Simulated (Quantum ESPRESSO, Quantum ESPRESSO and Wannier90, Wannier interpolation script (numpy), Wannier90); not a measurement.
## 2H NiS2 monolayer: spin Hall conductivity from Wannier functions

Aim: the intrinsic spin Hall conductivity of 2H NiS2 monolayer and its change with filling.

Main program and level: Quantum ESPRESSO and Wannier90; PBE, plane waves, spinors with spin–orbit coupling; Wannier interpolation.

## Step 1: Set-up

The cell holds 3 atoms: 1 Ni and 2 S. Its edges and angles: a = 2.917 Å, b = 2.917 Å, c = 15.970 Å, α = 90.0°, β = 90.0°, γ = 120.0°. own sheet built from covalent radii, 13 A of vacuum; start for a relaxation. Vacuum lies along c.

 

## Step 2: Coarse relaxation

The built sheet is only a guess, so atoms and in-plane cell are relaxed first, cheaply: no spin–orbit coupling and a coarse mesh. The height of the cell is held.

relax.in

```
&control
  calculation = 'vc-relax', prefix = 'w', outdir = './tmp', pseudo_dir = './pseudo', forc_conv_thr = 2e-03, etot_conv_thr = 1e-5, nstep = 45
/
&system
  ibrav = 0, nat = 3, ntyp = 2
  ecutwfc = 88
  occupations = 'smearing', smearing = 'fd', degauss = 0.003675
/
&electrons
  conv_thr = 1e-09, mixing_beta = 0.4, electron_maxstep = 100
/
&ions
/
&cell
  cell_dofree = '2Dxy', press_conv_thr = 2.0
/
CELL_PARAMETERS angstrom
 2.9174600000 0.0000000000 0.0000000000
 -1.4587300000 2.5265940000 0.0000000000
 0.0000000000 0.0000000000 15.9700000000
ATOMIC_SPECIES
 Ni 1.0 Ni.upf
 S 1.0 S.upf
ATOMIC_POSITIONS crystal
 Ni 0.0000000000 0.0000000000 0.5000000000
 S 0.3333333300 0.6666666700 0.5928606400
 S 0.3333333300 0.6666666700 0.4071393600
K_POINTS automatic
 6 6 1 0 0 0
```

The run is started by

```
$ OMP_NUM_THREADS=1 mpirun -n 4 pw.x -nk 4 -in relax.in > relax.out
```

The log of the run:

```text
[excerpt: banner, timings and solver notes left out]
Program PWSCF v.7.5 starts
     bravais-lattice index     =            0
     lattice parameter (alat)  =       5.5132  a.u.
     unit-cell volume          =     794.4049 (a.u.)^3
     number of atoms/cell      =            3
     number of atomic types    =            2
     number of electrons       =        30.00
     number of Kohn-Sham states=           19
[...]
Called by electrons:
     Called by c_bands:
     Called by *egterg:
     Called by h_psi:
                                        0.00s GPU  (     849 calls)
     General routines
     Parallel routines
=------------------------------------------------------------------------------=
   JOB DONE.
=------------------------------------------------------------------------------=
=------------------------------------------------------------------------------=
   JOB DONE.
=------------------------------------------------------------------------------=
[key lines of the parts left out:]
!    total energy              =    -379.71628565 Ry
the Fermi energy is     0.1045 ev
convergence has been achieved in  14 iterations
```

Elapsed: 83 s, on 4 MPI ranks of Arm Neoverse V2, shared host; 5.6 min of CPU time.

Over 10 geometries the lattice constant goes from 2.917 to 3.128 Å and the thickness between the outer atoms from 2.97 to 2.71 Å; the total force ends at 0.002 eV/Å.

## Step 3: Relaxation

A finer mesh and a tighter force limit carry the relaxation on; a new start also renews the basis for the changed cell.

relax.in

```
&control
  calculation = 'vc-relax', prefix = 'w', outdir = './tmp', pseudo_dir = './pseudo', forc_conv_thr = 4e-04, etot_conv_thr = 1e-5, nstep = 45
/
&system
  ibrav = 0, nat = 3, ntyp = 2
  ecutwfc = 88
  occupations = 'smearing', smearing = 'fd', degauss = 0.003675
/
&electrons
  conv_thr = 1e-09, mixing_beta = 0.4, electron_maxstep = 100
/
&ions
/
&cell
  cell_dofree = '2Dxy', press_conv_thr = 0.5
/
CELL_PARAMETERS angstrom
 3.1277166853 0.0000000000 0.0000000000
 -1.5638583426 2.7086821053 0.0000000000
 0.0000000000 0.0000000000 15.9700000000
ATOMIC_SPECIES
 Ni 1.0 Ni.upf
 S 1.0 S.upf
ATOMIC_POSITIONS crystal
 Ni -0.0000000000 -0.0000000000 0.5000000000
 S 0.3333333333 0.6666666667 0.5847661477
 S 0.3333333333 0.6666666667 0.4152338523
K_POINTS automatic
 8 8 1 0 0 0
```

The log of the run:

```text
[excerpt: banner, timings and solver notes left out]
[banner, memory and clock lines left out]
     bravais-lattice index     =            0
     lattice parameter (alat)  =       5.9105  a.u.
     unit-cell volume          =     913.0340 (a.u.)^3
     number of atoms/cell      =            3
     number of atomic types    =            2
     number of electrons       =        30.00
     number of Kohn-Sham states=           19
[...]
total   stress  (Ry/bohr**3)                   (kbar)     P=        8.05
   0.00008770  -0.00000000  -0.00000000           12.90       -0.00       -0.00
  -0.00000000   0.00008770   0.00000000           -0.00       12.90        0.00
   0.00000000   0.00000000  -0.00001127            0.00        0.00       -1.66
     XML data file, charge density, pseudopotentials, collected wavefunctions
                                        0.00s GPU  (    1474 calls)
                                        0.00s GPU  (    1474 calls)
[key lines of the parts left out:]
!    total energy              =    -379.72927850 Ry
the Fermi energy is     0.0642 ev
convergence has been achieved in  14 iterations
```

The job ended after 2.4 min (4 MPI ranks; 9.5 min of CPU time).

Over 12 geometries the lattice constant goes from 3.128 to 3.315 Å and the thickness between the outer atoms from 2.71 to 2.38 Å; the total force ends at 0.0047 eV/Å.

## Step 4: SCF on spinors

Without spin–orbit coupling the spin Hall conductivity of a non-magnetic crystal vanishes, so the run uses two-component states. It also sets the energy scale for the windows of the Wannier step.

scf.in

```
&control
  calculation = 'scf', prefix = 'w', outdir = './tmp', pseudo_dir = './pseudo'
/
&system
  ibrav = 0, nat = 3, ntyp = 2
  ecutwfc = 83
  occupations = 'smearing', smearing = 'fd', degauss = 0.003675
  nbnd = 39
  noncolin = .true., lspinorb = .true.
/
&electrons
  conv_thr = 1e-09, mixing_beta = 0.4, mixing_mode = 'plain', electron_maxstep = 100
/
CELL_PARAMETERS angstrom
 3.31498192 0.00000000 0.00000000
 -1.65749096 2.87085856 0.00000000
 0.00000000 0.00000000 15.97000000
ATOMIC_SPECIES
 Ni 1.0 Ni.upf
 S 1.0 S.upf
ATOMIC_POSITIONS crystal
 Ni 0.00000000 0.00000000 0.50000000
 S 0.33333333 0.66666667 0.57456774
 S 0.33333333 0.66666667 0.42543226
K_POINTS automatic
 7 7 1 0 0 0
```

The run is started by

```
$ OMP_NUM_THREADS=1 mpirun -n 4 pw.x -nk 4 -in scf.in > scf.out
```

The log of the run:

```text
[excerpt: banner, timings and solver notes left out]
[banner, memory and clock lines left out]
     bravais-lattice index     =            0
     lattice parameter (alat)  =       6.2644  a.u.
     unit-cell volume          =    1025.6389 (a.u.)^3
     number of atoms/cell      =            3
     number of atomic types    =            2
     number of electrons       =        30.00
     number of Kohn-Sham states=           39
     kinetic-energy cutoff     =      83.0000  Ry
     charge density cutoff     =     332.0000  Ry
     scf convergence threshold =      1.0E-09
     mixing beta               =       0.4000
     number of iterations used =            8  plain     mixing
     Exchange-correlation= PBE
                           (   1   4   3   4   0   0   0)
     Non magnetic calculation with spin-orbit
     celldm(1)=   6.264408  celldm(2)=   0.000000  celldm(3)=   0.000000
     celldm(4)=   0.000000  celldm(5)=   0.000000  celldm(6)=   0.000000
     crystal axes: (cart. coord. in units of alat)
               a(1) = (   1.000000   0.000000   0.000000 )
               a(2) = (  -0.500000   0.866025   0.000000 )
               a(3) = (   0.000000   0.000000   4.817523 )
     reciprocal axes: (cart. coord. in units 2 pi/alat)
               b(1) = (  1.000000  0.577350 -0.000000 )
               b(2) = (  0.000000  1.154701  0.000000 )
               b(3) = (  0.000000 -0.000000  0.207576 )
     PseudoPot. # 1 for Ni read from file:
     ./pseudo/Ni.upf
     Pseudo is Norm-conserving + core correction, Zval = 18.0
     Generated using ONCVPSP code by D. R. Hamann
     PseudoPot. # 2 for S  read from file:
     ./pseudo/S.upf
     Pseudo is Norm-conserving + core correction, Zval =  6.0
     Generated using ONCVPSP code by D. R. Hamann
     atomic species   valence    mass     pseudopotential
     Ni               18.00     1.00000     Ni( 1.00)
     S                 6.00     1.00000     S ( 1.00)
     12 Sym. Ops. (no inversion) found
   Cartesian axes
     site n.     atom                  positions (alat units)
         1        Ni     tau(   1) = (   0.0000000   0.0000000   2.4087613  )
         2        S      tau(   2) = (  -0.0000000   0.5773503   2.7679930  )
         3        S      tau(   3) = (  -0.0000000   0.5773503   2.0495295  )
     number of k points=     8  Fermi-Dirac smearing, width (Ry)=  0.0037
                       cart. coord. in units 2pi/alat
        k(    1) = (   0.0000000   0.0000000   0.0000000), wk =   0.0204082
[... cut ...]
   -15.4929 -15.4929 -12.6246 -12.6246  -6.3236  -6.3236  -5.5402  -5.5402
    -4.3165  -4.3165  -4.1373  -4.1373  -3.9714  -3.9714  -2.3910  -2.3910
    -1.5913  -1.5913  -1.1551  -1.1551  -0.7580  -0.7580   0.5902   0.5902
     0.8673   0.8673   5.0001   5.0001   5.3705   5.3705   5.9604
          k = 0.0000 0.4949 0.0000 ( 13094 PWs)   bands (ev):
  -103.9569-103.9569 -65.8549 -65.8549 -63.7739 -63.7739 -63.4580 -63.4580
   -14.9826 -14.9826 -12.2261 -12.2261  -7.1727  -7.1727  -5.2623  -5.2623
    -5.0060  -5.0060  -4.2120  -4.2120  -3.8424  -3.8424  -2.5401  -2.5401
    -2.0993  -2.0993  -1.7215  -1.7215  -1.3988  -1.3988   0.9471   0.9471
     1.2938   1.2938   4.4903   4.4903   5.2860   5.2860   6.6951
          k = 0.1429 0.2474 0.0000 ( 13071 PWs)   bands (ev):
  -103.9571-103.9571 -65.8542 -65.8541 -63.7732 -63.7732 -63.4561 -63.4559
   -15.6514 -15.6496 -12.7482 -12.7479  -6.1417  -6.1416  -5.4496  -5.4482
    -4.3251  -4.3175  -4.1580  -4.1255  -3.8705  -3.8268  -2.2883  -2.2703
    -1.2656  -1.2559  -0.9981  -0.9132  -0.7206  -0.6049   0.1524   0.1824
     0.8467   0.8778   4.9643   4.9650   5.6531   5.6533   6.2130
          k = 0.1429 0.4124 0.0000 ( 13101 PWs)   bands (ev):
  -103.9570-103.9570 -65.8549 -65.8547 -63.7739 -63.7737 -63.4580 -63.4575
   -15.1160 -15.1109 -12.3249 -12.3240  -6.7016  -6.6980  -5.3097  -5.3046
    -4.8606  -4.8546  -4.3552  -4.3388  -4.0404  -4.0147  -2.6354  -2.5802
    -2.0103  -1.9874  -1.8263  -1.7642  -1.1446  -1.0222   0.4012   0.4080
     1.2040   1.2047   5.1742   5.1792   6.3370   6.3481   6.9205
          k = 0.1429 0.5774 0.0000 ( 13135 PWs)   bands (ev):
  -103.9569-103.9569 -65.8553 -65.8551 -63.7743 -63.7740 -63.4588 -63.4582
   -14.8401 -14.8330 -12.1073 -12.1061  -7.0938  -7.0855  -5.2323  -5.2289
    -5.1863  -5.1747  -4.3767  -4.3615  -4.1079  -4.0867  -2.6086  -2.5804
    -2.3162  -2.2778  -2.1653  -2.1040  -1.3197  -1.1647   0.4468   0.4668
     1.4631   1.4760   4.7845   4.7944   6.1837   6.1960   7.6758
          k = 0.2857 0.4949 0.0000 ( 13145 PWs)   bands (ev):
  -103.9569-103.9569 -65.8555 -65.8551 -63.7744 -63.7740 -63.4592 -63.4584
   -14.7846 -14.7741 -12.0561 -12.0542  -6.6172  -6.6005  -5.4082  -5.3946
    -5.3156  -5.3126  -5.0136  -5.0052  -3.9220  -3.8836  -2.6667  -2.6213
    -2.4549  -2.4386  -2.3148  -2.2393  -1.1987  -1.0348   0.0349   0.0717
     1.5052   1.5263   5.2423   5.2565   6.4312   6.4457   8.1224
     the Fermi energy is     0.0699 ev
!    total energy              =    -379.68007825 Ry
     estimated scf accuracy    <          1.5E-10 Ry
     smearing contrib. (-TS)   =      -0.00204204 Ry
     internal energy E=F+TS    =    -379.67803621 Ry
     The total energy is F=E-TS. E is the sum of the following terms:
     one-electron contribution =   -1333.12113975 Ry
     hartree contribution      =     668.63364451 Ry
     xc contribution           =     -55.52104170 Ry
     ewald contribution        =     340.33050074 Ry
     convergence has been achieved in  12 iterations
     XML data file, charge density, pseudopotentials, collected wavefunctions
                                        0.00s GPU  (     101 calls)
                                        0.00s GPU  (     101 calls)
```

Wall time 43 s (4 MPI ranks).

Numbers from this step:

```yaml
fermi_energy: 0.0699 eV
```

The run, held to time reversal, converged; its Fermi energy lies at 0.07 eV on this program's zero.

## Step 5: Reference path

A path that lies mostly off the mesh serves as the test of the interpolation.

bands.in

```
&control
  calculation = 'bands', prefix = 'w', outdir = './tmp', pseudo_dir = './pseudo', verbosity = 'low'
/
&system
  ibrav = 0, nat = 3, ntyp = 2
  ecutwfc = 83
  occupations = 'smearing', smearing = 'fd', degauss = 0.003675
  nbnd = 39
  noncolin = .true., lspinorb = .true.
/
&electrons
  conv_thr = 1e-09, mixing_beta = 0.4, mixing_mode = 'plain', electron_maxstep = 100, diago_full_acc = .true.
/
CELL_PARAMETERS angstrom
 3.31498192 0.00000000 0.00000000
 -1.65749096 2.87085856 0.00000000
 0.00000000 0.00000000 15.97000000
ATOMIC_SPECIES
 Ni 1.0 Ni.upf
 S 1.0 S.upf
ATOMIC_POSITIONS crystal
 Ni 0.00000000 0.00000000 0.50000000
 S 0.33333333 0.66666667 0.57456774
 S 0.33333333 0.66666667 0.42543226
K_POINTS crystal_b
4
 0.00000000 0.00000000 0.00000000 10
 0.50000000 -0.00000000 0.00000000 10
 0.33333333 0.33333333 0.00000000 10
 0.00000000 0.00000000 0.00000000 10
```

The run is started by

```
$ OMP_NUM_THREADS=1 mpirun -n 4 pw.x -nk 4 -in bands.in > bands.out
```

The log of the run:

```text
[excerpt: banner, timings and solver notes left out]
[banner, memory and clock lines left out]
     bravais-lattice index     =            0
     lattice parameter (alat)  =       6.2644  a.u.
     unit-cell volume          =    1025.6389 (a.u.)^3
     number of atoms/cell      =            3
     number of atomic types    =            2
     number of electrons       =        30.00
     number of Kohn-Sham states=           39
     kinetic-energy cutoff     =      83.0000  Ry
     charge density cutoff     =     332.0000  Ry
     Exchange-correlation= PBE
[...]
0.6757   0.6859   4.1000   4.1001   4.4242   4.4251   4.6924
          k = 0.0000 0.0000 0.0000 ( 13017 PWs)   bands (ev):
  -103.9569-103.9569 -65.8530 -65.8530 -63.7721 -63.7721 -63.4535 -63.4535
   -16.2288 -16.2288 -13.2056 -13.2056  -6.4523  -6.4523  -4.5451  -4.5451
    -4.4921  -4.4921  -3.5269  -3.5269  -3.4381  -3.4381  -1.8297  -1.8297
    -0.7662  -0.7662   0.5151   0.5151   0.5675   0.5675   0.6111   0.6111
     0.7022   0.7022   4.0320   4.0320   4.2036   4.2036   4.6310
     XML data file, pseudopotentials, collected wavefunctions
                                        0.00s GPU  (     532 calls)
                                        0.00s GPU  (     532 calls)
```

Wall time 2.6 min (4 MPI ranks).

## Step 6: Non-self-consistent run

This interface needs every point of a uniform mesh, without symmetry, and many empty states for the outer window.

nscf.in

```
&control
  calculation = 'nscf', prefix = 'w', outdir = './tmp', pseudo_dir = './pseudo', verbosity = 'low'
/
&system
  ibrav = 0, nat = 3, ntyp = 2
  ecutwfc = 83
  occupations = 'smearing', smearing = 'fd', degauss = 0.003675
  nbnd = 102
  noncolin = .true., lspinorb = .true.
  nosym = .true., noinv = .true.
/
&electrons
  conv_thr = 1e-09, mixing_beta = 0.4, mixing_mode = 'plain', electron_maxstep = 100, diago_full_acc = .true.
/
CELL_PARAMETERS angstrom
 3.31498192 0.00000000 0.00000000
 -1.65749096 2.87085856 0.00000000
 0.00000000 0.00000000 15.97000000
ATOMIC_SPECIES
 Ni 1.0 Ni.upf
 S 1.0 S.upf
ATOMIC_POSITIONS crystal
 Ni 0.00000000 0.00000000 0.50000000
 S 0.33333333 0.66666667 0.57456774
 S 0.33333333 0.66666667 0.42543226
K_POINTS crystal
25
 0.0000000000 0.0000000000 0.0000000000 0.04000000
 0.0000000000 0.2000000000 0.0000000000 0.04000000
 0.0000000000 0.4000000000 0.0000000000 0.04000000
 ... (the rest of the uniform mesh)
```

The run is started by

```
$ OMP_NUM_THREADS=1 mpirun -n 4 pw.x -nk 4 -in nscf.in > nscf.out
```

The log of the run:

```text
[excerpt: banner, timings and solver notes left out]
[banner, memory and clock lines left out]
     bravais-lattice index     =            0
     lattice parameter (alat)  =       6.2644  a.u.
     unit-cell volume          =    1025.6389 (a.u.)^3
     number of atoms/cell      =            3
     number of atomic types    =            2
     number of electrons       =        30.00
     number of Kohn-Sham states=          102
     kinetic-energy cutoff     =      83.0000  Ry
     charge density cutoff     =     332.0000  Ry
[...]
13.8689  13.8689  13.9996  14.0023  14.9987  14.9991  15.0235  15.0300
    15.1641  15.1648  15.2181  15.2184  15.4669  15.4670  16.5823  16.5875
    16.9801  17.0149  17.5578  17.5579  17.7181  17.7191  18.1505  18.1551
    18.8926  18.8965  19.8448  19.8752  20.0315  20.0321  20.0933  20.0966
    21.1055  21.1055  21.7175  21.7230  21.7644  21.7775
     the Fermi energy is     0.1030 ev
     (compare with:     0.0699 eV, computed in scf)
     XML data file, pseudopotentials, collected wavefunctions
                                        0.00s GPU  (     538 calls)
                                        0.00s GPU  (     538 calls)
```

The job ended after 7.4 min (4 MPI ranks).

## Step 7: Overlaps, projections and spin matrices

Overlaps between neighbouring points give spreads and the position operator; the spin matrices serve the spin current.

pw2wan.in

```
&inputpp
  outdir = './tmp', prefix = 'w', seedname = 'w'
  write_mmn = .true., write_amn = .true., write_spn = .true., spn_formatted = .true.
/
```

The run is started by

```
$ OMP_NUM_THREADS=1 mpirun -n 4 pw2wannier90.x -in pw2wan.in > pw2wannier90.out
```

The log of the run:

```text
[excerpt: banner, timings and solver notes left out]
[banner, memory and clock lines left out]
     Reading nscf_save data
     ./tmp/w.save/
     IMPORTANT: XC functional enforced from input :
     Exchange-correlation= PBE
                           (   1   4   3   4   0   0   0)
     Any further DFT definition will be discarded
     Please, verify this is what you really want
     Reading collected, re-writing distributed wavefunctions
      Spin CASE ( non-collinear )
  Wannier mode is: standalone
  -----------------
  *** Reading nnkp
  -----------------
[...]
0.000000    0.000000    2.408761  2  1  1    1.000000
[... cut ...]
  *** Compute  A projections
  Number of local k points =       25
  AMN calculated
  ---------------
  *** Compute  M
  ---------------
  Number of local k points =       25
  MMN calculated
  ------------------
  *** Compute  Spin
  ------------------
  Number of local k points =       25
  SPIN calculated
  *** Orbital terms are not computed
  *** SHC terms are not computed
  ----------------
  *** Write bands
  ----------------
  *** Plot info is not printed
  *** Parity info is not printed
  ------------
  *** Stop pp
  ------------
     Internal routines:
     Internal routines:
```

It took 49 s on 4 MPI ranks.

(Part 1 of 3 ends here.)

[Logs and program files are shortened in this print: banners, set-up blocks, solver, clock and traceback lines can be left out without a mark of their own.]

[Logs are printed without paths, hosts, clocks, repeated set-up lines and the standing remarks that a program may print on its own settings, such as how far it seeks lower states.]

[Hosts, paths, dates, database ids (printed as entryN), source tags and the programs' standing remarks are cut or masked in the printed files.]

[Where a cell is said to come from a database of computed structures, the database is the Materials Project.]

[Lattice constants of own cells that a recipe calls measured were typed without a cited source.]
